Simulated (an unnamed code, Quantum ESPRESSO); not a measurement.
# Complex bands of CdF2, fluorite type, lattice constant set to 5.538 Å, part 4 of 4

How good a tunnel barrier is CdF2, fluorite type, lattice constant set to 5.538 Å?

Quantum ESPRESSO 7.5; plane-wave DFT, LDA, GBRV ultrasoft pseudopotentials; cross-check by the unnamed code with PAW datasets.

So far. Step 2 (Ground state): The run needed 9 iterations to bring the estimated error under 1e-09 Ry. Step 5 (Complex bands with pwcond.x, with ikind = 1): The message: “do_cond (1): different cut-offs on left lead and scattering region”. ikind = 1 needs a scattering region, which this input doesn't give; ikind = 0 solves the crystal alone.

## Step 6: The same in the unnamed code

A second code with its own PAW datasets, on the same atoms.

Level of this step: plane-wave DFT, LDA, unnamed-code PAW (unnamed code).

input.yaml

```yaml
crystal:
  lattice:
    - [3.9159573542, 0.0, 0.0]
    - [0.0, 3.9159573542, 0.0]
    - [0.0, 0.0, 5.538]
  atoms:
    - { symbol: Cd, position: [0.0, 0.0, 0.0] }
    - { symbol: F, position: [0.5, 0.0, 0.25] }
    - { symbol: F, position: [0.0, 0.5, 0.25] }
    - { symbol: Cd, position: [0.5, 0.5, 0.5] }
    - { symbol: F, position: [0.5, 0.0, 0.75] }
    - { symbol: F, position: [0.0, 0.5, 0.75] }
kpoints:
  mp_grid: { grid: [6, 6, 6] }
hamiltonian:
  xc: lda
scf:
  occupations: { method: fixed }
  convergence: { dr2_threshold: 1.0e-09 }
output:
  transmission:
    leads: [[0, 0]]
    kpoints: [[0, 0], [0.5, 0], [0.5, 0.5], [0.25, 0]]
    e_range: [-2.1, 9.9]
    de: 0.3
```

The run is started by

```sh
> dft run input.yaml --threads 2 --pin off --max-ram 4096MiB --backend cpu --events-out ev --progress --plain --runs-dir out
```

Numbers of over 12 decimals in the logs are rounded to 6 here.

The program printed:

```text
Engine: dft, x86_64-unknown-linux-gnu
Pseudopotentials: kind: paw
Pseudopotential: Cd, paw, valence charge 20, recommended cutoff 420 eV (normal), Cd.paw
Pseudopotential: F, paw, valence charge 7, recommended cutoff 420 eV (normal), F.paw
Functional definition: SPW92
  exchange = slater_x
  correlation = pw_c
Crystal: 6 atoms, lattice volume = 84.924 Å³
Basis set: ecut = 420 eV, 1675 PW (Γ)
Bands: 41, of which v1, the nominal top of the filled ones, is band 34 counted from 1 (33 counted from 0)
Symmetry: 32 space group operations
Space group: Fm-3m (ITA 225), of the structure as read, at distance tolerance 4.4e-5 Å
k-points: 40 of 216
Non-local potential: Cd, projectors of the file, l = 0: 3, l = 1: 2, l = 2: 2, l = 3: 1
Non-local potential: F, projectors of the file, l = 0: 2, l = 1: 2, l = 2: 1
PAW form: soft (Blöchl's): semilocal exchange-correlation on the pseudo side does not see the compensation charge
PAW frozen core: Cd, regenerated for the run's functional, and the local potential with it (the file was generated under x = pbe(κ = 0.804, μ = 0.219515), c = pbe(β = 0.066725))
PAW frozen core: F, regenerated for the run's functional, and the local potential with it (the file was generated under x = pbe(κ = 0.804, μ = 0.219515), c = pbe(β = 0.066725))
PAW one-centre angular grid: Cd, 590 points (default); XC on 64 Gauss nodes
PAW one-centre angular grid: F, 110 points (default); XC on 64 Gauss nodes
Initial density: superposition of atomic densities (neutral atoms: chi_scale 0, normalization atom), corrected by the library's trained network
Initial wavefunctions: pseudopotential atomic-orbital guess
Functional: x = slater, c = lda
SCF iter   1: F=—  HF=-19412.344299 eV  |F-HF|=—  |Δ(HF+E_count)|=         —  Δρ=2.37e-2  dr2=3.48e-1  ethr=1.77e-3  ⟨swp⟩=4.0  Hψ=5110  notcnv=0  defer=194
preconditioner: auto → Resta (q_TF=auto, 2.629 Å⁻¹)  ε∞=4.8  [insulator: Δε(μ)=2.216 eV  Ē_g=14.957 eV  n_scr=28 (ndim 8)  ℏωp=29.1 eV  f_vac=0.150  ε∞_Penn≈4.8]
SCF iter   2: F=—  HF=-19412.246691 eV  |F-HF|=—  |Δ(HF+E_count)|=   9.76e-2  Δρ=5.96e-3  dr2=1.20e-2  ethr=5.12e-4  ⟨swp⟩=2.2  Hψ=2882  notcnv=0  defer=200
SCF iter   3: F=—  HF=-19412.243559 eV  |F-HF|=—  |Δ(HF+E_count)|=   3.13e-3  Δρ=2.45e-3  dr2=3.28e-3  ethr=1.77e-5  ⟨swp⟩=2.5  Hψ=2451  notcnv=0  defer=200
SCF iter   4: F=—  HF=-19412.242910 eV  |F-HF|=—  |Δ(HF+E_count)|=   6.49e-4  Δρ=1.24e-3  dr2=9.94e-4  ethr=4.82e-6  ⟨swp⟩=1.0  Hψ=1533  notcnv=0  defer=127
SCF iter   5: F=—  HF=-19412.242642 eV  |F-HF|=—  |Δ(HF+E_count)|=   2.68e-4  Δρ=2.61e-4  dr2=6.72e-5  ethr=1.46e-6  ⟨swp⟩=2.0  Hψ=1933  notcnv=0  defer=111
SCF iter   6: F=—  HF=-19412.242639 eV  |F-HF|=—  |Δ(HF+E_count)|=   2.27e-6  Δρ=3.91e-5  dr2=1.92e-6  ethr=9.88e-8  ⟨swp⟩=2.5  Hψ=2165  notcnv=0  defer=107
SCF iter   7: F=—  HF=-19412.242640 eV  |F-HF|=—  |Δ(HF+E_count)|=   1.79e-7  Δρ=5.65e-6  dr2=2.36e-8  ethr=2.82e-9  ⟨swp⟩=2.0  Hψ=2167  notcnv=0  defer=107
SCF iter   8: F=-19412.242640 eV  HF=-19412.242640 eV  |F-HF|=3.24e-10  |Δ(HF+E_count)|=   4.01e-8  Δρ=6.38e-7  dr2=2.10e-10  ethr=1.47e-12  ⟨swp⟩=6.7  Hψ=6067  notcnv=0
SCF 1 converged in 8 iterations: F = -19412.242640 eV  dr2 = 2.10e-10
  greatest PAW one-centre occupation: 1.000 electrons in one spin orbital (limit 2), on the Cd atom at site 3 (counted from 0), in its partial waves of l = 0
transmission: 10 of 40 steps passed
transmission: 20 of 40 steps passed
transmission: 30 of 40 steps passed
transmission: 40 of 40 steps passed
SCF converged after 8 iterations
Free energy (F): -19412.242640 eV
Harris-Foulkes:  -19412.242640 eV  (|F-HF|=3.24e-10)
Internal energy: -19412.242640 eV  (E = F + TS)
E sigma→0 (E₀):  -19412.242640 eV
Fermi energy:    4.800737 eV
--- Per-component energies (eV) ---
  E_band       = -1062.981498
  E_kinetic    = 1822.741983
  E_local      = -8799.425656  (includes V_loc(G=0)·N_el)
  E_nonlocal   = 390.995178
  E_hartree    = 3860.667134
  E_xc         = -657.156563
  E_vxc        = -838.991343  (∫ρ·V_xc dr)
  E_paw        = -8649.863223  (= ΣΔE_a)
  E_vpaw       = -1359.644436  (= ΣTr[D̂ρ^β])
  E_aug_tail   = 0.007936  (compensation charges beyond the density's cutoff)
  E_ewald      = -7382.195572
  E_core_change = 1.986145  (= ΣΔE_core)
  E_smearing   = -0.000000  (= −TS)
  E_closure    = 0.000000  (closes the sum)
  Σ components = -19412.242640   (vs F -19412.242640, Δ=0.00e0)
--- Band table (eV; the first three rows and the last of 40) ---
  k-point 0: bands = [... 30 lower, 4.2318, 4.4128, 4.7208, 4.7208, 7.3251, 11.8876, 13.7297, 16.1112, ... 3 higher]
  k-point 1: bands = [... 30 lower, 4.2899, 4.3959, 4.6926, 4.6926, 7.6701, 11.4297, 13.8456, 16.2905, ... 3 higher]
  k-point 2: bands = [... 30 lower, 4.3920, 4.3920, 4.6147, 4.6147, 8.4670, 10.4796, 14.1761, 15.4712, ... 3 higher]
  k-point 39: bands = [... 30 lower, 4.3292, 4.3292, 4.8007, 4.8007, 11.9438, 11.9438, 15.6161, 15.6161, ... 3 higher]
--- Transmission ---
  basis      : 137 plane waves across, 10 finite elements along
  points     : 4, as listed
  energies   : 41 from -2.100000 to 9.900000 eV about the Fermi level, 0.300000 eV apart; the leads are filled to 1.262168 eV, and channels, transmission and decay are at 1.200000 eV
  crystal 0  : F4Cd2, at the sites [0, 0], period 5.5380 Å: whole cells are its period
    offset         : up to 0.0000 Å between an atom of the period and one for which it stands
    channels       : 0.000000e0 a spin
    conductance    : none, the energies end too early or step too widely for 300 K: set another output.transmission.e_range or a lower de, or, where they end at an eighth of basis.ecutwfc, a higher one
    slowest decay  : 0.2784 /Å at (0.0000, 0.0000)
```

Elapsed: 22 s, on 2 threads of Intel Xeon Platinum 8488C (Sapphire Rapids), shared host; peak memory 0.52 GiB; 30 s of CPU time.

Numbers from this step:

- free energy: -19412.2426 eV
- gap by band count: 2.524 eV
- symmetry operations: 32
- slowest decay at the grid energy nearest mid-gap: 0.2784 Å⁻¹
- peak of the smallest κ at the zone centre: 0.2860 Å⁻¹
- energy of the peak at the zone centre: 0.9 eV
- peak of the smallest κ at (1/2, 0): 0.6090 Å⁻¹
- peak of the smallest κ at (1/2, 1/2): 0.5654 Å⁻¹
- peak of the smallest κ at (1/4, 0): 0.4013 Å⁻¹
- valence top, on the run's zero: 4.801 eV

K across = (0, 0) in the cell's reciprocal vectors; values within 0.0025 1/Å of each other count once, columns are sorted by size at each energy, a dash where no further value was kept. The Im kz of the slowest decaying states by energy, zero at the highest filled level of the SCF mesh:

```csv
energy (eV),decay 1 (Å⁻¹),decay 2 (Å⁻¹),decay 3 (Å⁻¹)
-2.10,0.826,1.06,1.16
-1.50,0.917,0.960,1.18
-0.90,0.671,1.15,1.19
-0.30,0.215,0.393,0.455
0.00,0.252,0.307,0.517
0.30,0.274,0.574,0.608
0.90,0.286,0.662,0.820
1.20,0.278,0.697,0.847
1.80,0.233,0.752,0.885
2.40,0.106,0.793,0.911
3.00,0.823,0.930,1.18
3.60,0.843,0.943,1.19
4.20,0.857,0.953,1.19
4.80,0.863,0.959,1.19
5.40,0.863,0.962,1.19
6.00,0.858,0.962,1.18
6.60,0.847,0.959,1.17
6.90,0.839,0.957,0.966
7.50,0.156,0.754,0.819
8.10,0.218,0.559,0.793
8.70,0.216,0.323,0.759
9.30,0.257,0.715,0.921
9.90,0.236,0.658,0.906
```

K across = (0, 0) in the cell's reciprocal vectors. Re kz of states that move upwards against energy, zero at the highest filled level of the SCF mesh:

```csv
energy (eV),channel 1 (Å⁻¹),channel 2 (Å⁻¹),channel 3 (Å⁻¹)
-2.10,-0.500,0.392,0.392
-1.50,-0.483,-0.483,-0.316
-0.90,-0.140,-0.140,-0.0950
-0.30,0.559,0.559,-
0.00,-,-,-
0.30,-,-,-
0.90,-,-,-
1.20,-,-,-
1.80,-,-,-
2.40,-,-,-
3.00,0.226,-,-
3.60,0.365,-,-
4.20,0.484,-,-
4.80,-0.538,-,-
5.40,-0.429,-,-
6.00,-0.318,-,-
6.60,-0.196,-,-
6.90,-0.116,-,-
7.50,-,-,-
8.10,-,-,-
8.70,-,-,-
9.30,0.344,-,-
9.90,0.561,-,-
```

K across = (1/2, 0) in the cell's reciprocal vectors; values within 0.0025 1/Å of each other count once, columns are sorted by size at each energy, a dash where no further value was kept. Table of Im kz of the slowest decaying states by energy, zero at the highest filled level of the SCF mesh:

```csv
energy (eV),decay 1 (Å⁻¹),decay 2 (Å⁻¹),decay 3 (Å⁻¹)
-2.10,0.150,0.290,0.654
-1.80,0.210,0.543,1.40
-1.20,0.284,0.894,1.41
-0.90,0.367,0.915,1.41
-0.30,0.0903,0.508,0.563
0.00,0.351,0.723,0.738
0.30,0.431,0.814,0.863
0.90,0.519,0.919,1.07
1.20,0.547,0.954,1.16
1.50,0.568,0.983,1.23
2.10,0.596,1.03,1.26
2.40,0.604,1.05,1.25
3.00,0.609,1.08,1.21
3.30,0.606,1.09,1.20
3.60,0.598,1.10,1.18
4.20,0.569,1.11,1.14
4.50,0.545,1.12,1.12
4.80,0.512,1.10,1.12
5.40,0.400,1.07,1.13
5.70,0.293,1.06,1.13
6.30,1.05,1.13,1.23
6.60,0.244,1.05,1.12
6.90,0.306,1.06,1.12
7.50,0.318,1.08,1.11
7.80,0.289,1.10,1.11
8.10,0.236,1.10,1.12
8.70,1.07,1.09,1.17
9.00,1.05,1.08,1.19
9.60,1.000,1.06,1.24
9.90,0.133,0.976,1.05
```

K across = (1/2, 1/2) in the cell's reciprocal vectors; values within 0.0025 1/Å of each other count once, columns are sorted by size at each energy, a dash where no further value was kept. The Im kz of the slowest decaying states by energy, zero at the highest filled level of the SCF mesh:

```csv
energy (eV),decay 1 (Å⁻¹),decay 2 (Å⁻¹),decay 3 (Å⁻¹)
-2.10,0.556,1.05,1.24
-1.50,0.930,1.04,-
-0.90,0.699,1.13,-
-0.30,0.262,1.04,1.34
0.00,0.0389,0.119,1.01
0.30,0.251,0.627,0.995
0.90,0.379,0.923,0.978
1.20,0.421,0.973,1.01
1.80,0.481,0.962,1.14
2.40,0.521,0.951,1.23
3.00,0.547,0.937,1.30
3.60,0.561,0.919,1.36
4.20,0.565,0.897,1.41
4.80,0.561,0.867,1.41
5.40,0.547,0.825,1.34
6.00,0.523,0.760,1.26
6.60,0.487,0.636,1.19
6.90,0.465,0.485,1.15
7.50,0.406,0.609,1.06
8.10,0.321,0.793,0.969
8.70,0.175,0.826,0.935
9.30,0.715,1.00,1.20
9.90,0.566,1.07,1.18
```

K across = (1/4, 0) in the cell's reciprocal vectors; values within 0.0025 1/Å of each other count once, columns are sorted by size at each energy, a dash where no further value was kept. Im kz of the slowest decaying states against energy, zero at the highest filled level of the SCF mesh:

```csv
energy (eV),decay 1 (Å⁻¹),decay 2 (Å⁻¹),decay 3 (Å⁻¹)
-2.10,0.523,0.748,1.27
-1.50,0.354,0.635,1.05
-0.90,0.210,0.456,0.492
-0.30,0.207,0.523,0.850
0.00,0.296,0.390,0.500
0.30,0.341,0.510,0.648
0.90,0.388,0.639,0.734
1.20,0.398,0.681,0.768
1.80,0.398,0.741,0.822
2.40,0.371,0.781,0.862
3.00,0.309,0.809,0.891
3.60,0.174,0.828,0.912
4.20,0.840,0.925,0.963
4.80,0.844,0.933,0.970
5.40,0.842,0.934,0.973
6.00,0.830,0.931,0.973
6.60,0.801,0.923,0.970
6.90,0.772,0.916,0.968
7.50,0.279,0.639,0.900
8.10,0.416,0.879,0.922
8.70,0.305,0.851,0.877
9.30,0.816,0.841,0.932
9.90,0.771,0.806,0.919
```

## Step 7: A check by hand

T falls as exp(−2κd). With κ = 0.272 1/Å, 10 Å of barrier pass exp(−2 × 0.272 × 10) = 0.0044 of that channel, interfaces aside.

## Step 8: Outcome

| Quantity | Value |
| --- | --- |
| gap on the SCF mesh | 2.48 eV |
| smallest κ at mid-gap among the four k points, at the zone centre | 0.272 Å⁻¹ |
| peak of the smallest κ in the stop band at the zone centre | 0.283 Å⁻¹ |
| peak of the smallest κ in the stop band at (1/2, 0) | 0.608 Å⁻¹ |
| peak of the smallest κ in the stop band at (1/2, 1/2) | 0.561 Å⁻¹ |
| peak of the smallest κ in the stop band at (1/4, 0) | 0.399 Å⁻¹ |
| energy of the peak at the zone centre, over the highest filled level | 0.60 eV |
| peak at the zone centre by the unnamed code | 0.286 Å⁻¹ |

What this shows: With a gap of 2.48 eV on the mesh, the smallest κ at mid-gap among the four k points, at the zone centre is 0.272 Å⁻¹ (LDA, GBRV ultrasoft). For a barrier with the Fermi level at mid-gap the slowest state found, at the zone centre, loses a factor of ten in probability every 4.2 Å or so. Stop bands away from the zone centre are mostly wider than the gap, so their peaks can lie above the conduction bottom. At the zone centre pwcond's peak is 0.283 and the unnamed code's 0.286 1/Å, 1 % apart. The cell is the a/√2 one, turned by 45°, with two primitive cells, so X along [001] folds onto kz = 0. A semilocal gap is too small, often by a third to a half and by more in narrow-gap crystals, so real barriers decay faster. Spin-orbit coupling is left out; depending on the atoms that carry the levels of interest, it can split and shift them by tens to hundreds of meV.

[Logs are printed without paths, hosts, clocks, repeated set-up lines and the standing remarks that a program may print on its own settings, such as how far it seeks lower states.]

[Hosts, paths, dates, database ids (printed as entryN), source tags and the programs' standing remarks are cut or masked in the printed files.]

[Maps of the electrostatic potential energy from the unnamed code leave out the sawtooth potential of an applied field or a dipole correction, so their vacuum need not be flat; planar profiles and work functions include it.]
